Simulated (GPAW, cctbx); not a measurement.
## Bonding in YAl3 as X-rays see it

Aim: compute the bonding part of the density of YAl3, find which reflections carry it, and see how it biases an ordinary refinement.

The structure was built from the Cu3Au structure type, with a starting volume within about 10 % of a database entry's, and then relaxed; it need not be the stable form. All numbers below are calculated.

## 1. Find the equilibrium geometry

The density hangs on the geometry, so cell and atoms are relaxed first, with the symmetry held. The cutoff is set higher than for the density because stress converges slowly with plane waves.

Settings: GPAW 26.7.0, PBE, 570 eV, 5×5×5 k-points, Fermi–Dirac width 0.1 eV, BFGS to 0.03 eV/Å.

```text
cell
1.0
     4.262420857    0.000000000    0.000000000
     0.000000000    4.262420857    0.000000000
     0.000000000    0.000000000    4.262420857
Y Al
1 3
Direct
0.000000000 0.000000000 0.000000000
0.000000000 0.500000000 0.500000000
0.500000000 0.000000000 0.500000000
0.500000000 0.500000000 0.000000000
```

```console
$ OMP_NUM_THREADS=1 mpirun -n 4 gpaw python run.py > gpaw.log
```

```text
BFGS:    0      -17.659407        0.017771
cell  4.2624 4.2624 4.2624  90.00 90.00 90.00
volume 77.441 A^3, largest force 0.000 eV/A, largest stress 0.15 GPa
```

The starting cell already met the threshold. After 0 steps the volume has changed by 0.0 % and the energy by 0.000 eV; the largest stress left is 0.15 GPa. It took 9.2 s on 4 cores of Arm Neoverse N1 (shared host), peak memory 0.64 GiB.

Relaxed structure: Pm-3m (no. 221), a = 4.2624 Å, b = 4.2624 Å, c = 4.2624 Å, α = 90.00°, β = 90.00°, γ = 90.00°.

| atom | mult. | x | y | z |
| --- | --- | --- | --- | --- |
| Y1 | 1 | 0 | 0 | 0 |
| Al1 | 3 | 0 | 1/2 | 1/2 |

## 2. The all-electron density

X-rays see the whole electron density, so the PAW density is rebuilt with its core regions. Subtracting spherical free atoms from the same code cancels the cores and leaves the deformation density Δρ, the part due to bonding.

Settings: PBE, 450 eV, 6×6×6 k-points, Fermi–Dirac width 0.1 eV; primitive cell of 4 atoms.

```console
$ OMP_NUM_THREADS=1 mpirun -n 4 gpaw python run.py > gpaw.log
```

```text
|iter:   1|       0s |  -17.703081 | -0.28 |       |
|iter:   2|       0s |  -17.692074 | -2.22 | -1.14 |
|iter:   3|       1s |  -17.621801 | -1.85 | -1.17 |
...
|iter:   7|       3s |  -17.614295c| -6.16 | -3.40 |
|iter:   8|       3s |  -17.614296c| -7.19 | -3.93 |
|iter:   9|       4s |  -17.614296c| -8.35c| -5.10c|
```

```text
grid (42, 42, 42)  electrons 78.000  moved by bonding 0.619 e
deformation density beyond 0.5 A of the nuclei: max 0.040, min -0.066 e/A^3
atom        x       y       z   Voronoi charge  moment
Y 1    0.0000  0.0000  0.0000      0.023       0.00
Al2    0.0000  0.5000  0.5000     -0.008       0.00
Al3    0.5000  0.0000  0.5000     -0.008       0.00
Al4    0.5000  0.5000  0.0000     -0.008       0.00
mean inner potential of superposed free atoms 18.337 V
total magnetic moment 0.000 muB
```

Deformation density in a plane through the shortest contact of the Y atom at the origin, in 0.01 e/Å³ (clipped at ±99); x from -1.6 to 4.6 Å, y from 2.4 down to -2.4 Å:

```text
  0   1  -1  -4  -4  -3   0   1  -1  -3   0   0   0  -2  -1   1
  0   2   1   0  -1   0   1   1   0  -2  -2   0  -1  -2  -1   1
  1   1   1   1   0   1   1   1   1   0   0   0   0   0   1   1
  1   0  -1  -1   0  -1  -1   0   1   2   1   0   0   1   2   1
  1  -1  -3   0   3  -1  -3  -1   1   1  -2  -3  -2   0   1   0
  1  -1   0  -5   .  -2  -1  -1   1  -1  -4   .  -4  -2   1   0
  0  -1   3   .   .  -5   2   0   0  -2  -4   .   .  -3   0   0
  1  -1   0  -5   .  -2  -1  -1   1  -1  -4   .  -4  -2   1   0
  1  -1  -3   0   3  -1  -3  -1   1   1  -2  -3  -2   0   1   0
  1   0  -1  -1   0  -1  -1   0   1   2   1   0   0   1   2   1
  1   1   1   1   0   1   1   1   1   0   0   0   0   0   1   1
  0   2   1   0  -1   0   1   1   0  -2  -2   0  -1  -2  -1   1
  0   1  -1  -4  -4  -3   0   1  -1  -3   0   0   0  -2  -1   1
```

Atoms in or within 0.15 Å of the plane: Y (0.0, 0.0), Al (3.0, 0.0) Å. Dots mark points within about 0.45 Å of a nucleus; large values next to them are atomic features.

Hardly any net charge crosses the Voronoi midplanes, which need not mean no transfer: free-atom tails already reach into the neighbours' cells. Along the shortest contact from the Y atom at the map's origin, Y–Al at 3.01 Å, Δρ is 0.00 e/Å³ at the midpoint and highest, +0.03, 0.75 Å from Y (points within 0.5 Å of a nucleus left out): little piles up between the atoms, as is usual in a metallic crystal, which this run finds. At the midpoints of other shortest contacts it is +0.02 (Al–Al, 3.01 Å) e/Å³. Point values carry grid noise of about 0.01 e/Å³. The run needed 9 iterations, 11 s.

## 3. From the density to structure factors

The Fourier components of Δρ, added to those of the free atoms, give the static X-ray structure factors; the Mott–Bethe relation turns them into the Fourier components V of the potential that fast electrons feel.

```text
static structure factors of the conventional cell: F in electrons, V (Mott-Bethe) in volts
   h  k  l      d  |F| table  |F| free   |F| DFT   change   |V| free  |V| DFT  change %
   0  1  0  4.2624    23.677    23.700    23.833    0.133     2.474    2.330     -5.8
   0  1  1  3.0140    22.410    22.399    22.345   -0.054     1.936    1.965      1.5
   1  1  1  2.4609    57.836    57.835    57.575   -0.260     7.228    7.321      1.3
   0  2  0  2.1312    55.142    55.111    54.787   -0.323     6.153    6.240      1.4
   0  2  1  1.9062    19.683    19.687    19.773    0.086     1.358    1.339     -1.4
   1  2  1  1.7401    18.966    18.989    19.066    0.077     1.257    1.243     -1.1
   0  2  2  1.5070    47.850    47.812    47.856    0.045     4.058    4.052     -0.1
   1  2  2  1.4208    17.300    17.353    17.308   -0.045     1.033    1.039      0.5
   0  3  0  1.4208    17.300    17.353    17.292   -0.061     1.033    1.040      0.7
   0  3  1  1.3479    16.875    16.929    16.866   -0.064     0.975    0.982      0.7
   1  3  1  1.2852    44.048    44.005    44.045    0.040     3.323    3.319     -0.1
   2  2  2  1.2304    42.959    42.912    42.990    0.078     3.144    3.137     -0.2
   0  3  2  1.1822    15.872    15.913    15.871   -0.042     0.834    0.838      0.4
   1  3  2  1.1392    15.606    15.638    15.602   -0.036     0.796    0.799      0.3
```

The largest X-ray change is -0.32 e on 020, 0.6 % of |F|. For electrons V goes as (Z − F)/g², so a change of F counts against Z − F, which is small at low angle and wherever the atoms' terms cancel: |V| of 010 moves by -5.8 % (2.47 to 2.33 V) against +0.6 % in |F|. The tabulated Hartree–Fock atoms differ from the free DFT atoms by up to 0.05 e, so the choice of reference atom matters too.

## 4. The functional ladder

The same geometry is run with other functionals, to see whether the bonding signal is larger than the spread between approximations. Free atoms are LDA for LDA and PBE otherwise. Any other changed setting is in the row's label.

```
 run  ΔF 020 (e)  ΔF 111 (e)  ΔF 010 (e)  q(Al) (e)  moved (e)  time
 PBE      -0.323      -0.260      +0.133     -0.008      0.619  11 s
 LDA      -0.318      -0.243      +0.131     -0.007      0.600  10 s
RPBE      -0.333      -0.279      +0.136     -0.008      0.661  11 s
```

At the base's settings ΔF(020) spans -0.333 to -0.318 e, a spread of 5 % of the PBE value; over the three listed reflections the spread is at most 14 %, so sign and size hold across the functionals. Times are from shared hosts.

## 5. What a spherical-atom refinement makes of it

Routine crystallography fits spherical atoms. To see the bias, intensities are simulated from tabulated atoms plus the DFT change ΔF, so that bonding alone can misfit (2552 reflections of the full sphere, merged to the counts below, to 0.5 Å, 1.5 % proportional noise plus counting noise, assumed isotropic U as listed, Δρ smeared by the mean U) and refined with cctbx over different ranges.

```
                    range  data      R1  GooF  U Y1 (true 0.0063)  U Al1 (true 0.0091)  largest shift (Å)  Δρ max, min (e/Å³)
                 all data    93  0.0028  1.21              0.0063               0.0091             0.0000         0.11, -0.12
 low resolution, d > 0.84    26  0.0037  1.46              0.0064               0.0092             0.0000         0.07, -0.10
     high order, d < 0.75    59  0.0023  1.06              0.0063               0.0091             0.0000         0.10, -0.08
occupancies free, d > 0.7    42  0.0029  1.38              0.0063               0.0090             0.0000         0.10, -0.07
```

With all data GooF is 1.21, diluted by the many high-angle data; the misfit shows at low resolution; the top residual peak, near noise level, lies 0.73 Å from Y and 2.45 Å from Al. No U is off by more than 3 s.u. at low resolution. Symmetry fixes every coordinate, so the shifts are zero by construction. With Y1 held at 1 and the scale free, the other occupancies refine to Al1 0.997(0.003), within three s.u. of full.

## 6. Answer

Bonding moves 0.62 e in the primitive cell of YAl3 and changes the structure factors of the conventional cell in the table above by at most 0.32 e (020, 0.6 %). The shortest bond, Y–Al, has Δρ = 0.00 e/Å³ at its midpoint, with no localised bond charge. At the base's settings ΔF(020) spans -0.333 to -0.318 e, a spread of 5 % of the PBE value; over the three listed reflections the spread is at most 14 %, so sign and size hold across the functionals. With all data GooF is 1.21, diluted by the many high-angle data. Limits: static density, frozen cores, no spin–orbit coupling.

[Outputs are excerpts: Python notices, other lines and further rows are left out; steps that failed or that the build refused (PBEsol, TPSS) are not shown.]

[Logs are printed without paths, hosts, clocks, repeated set-up lines and the standing remarks that a program may print on its own settings, such as how far it seeks lower states.]
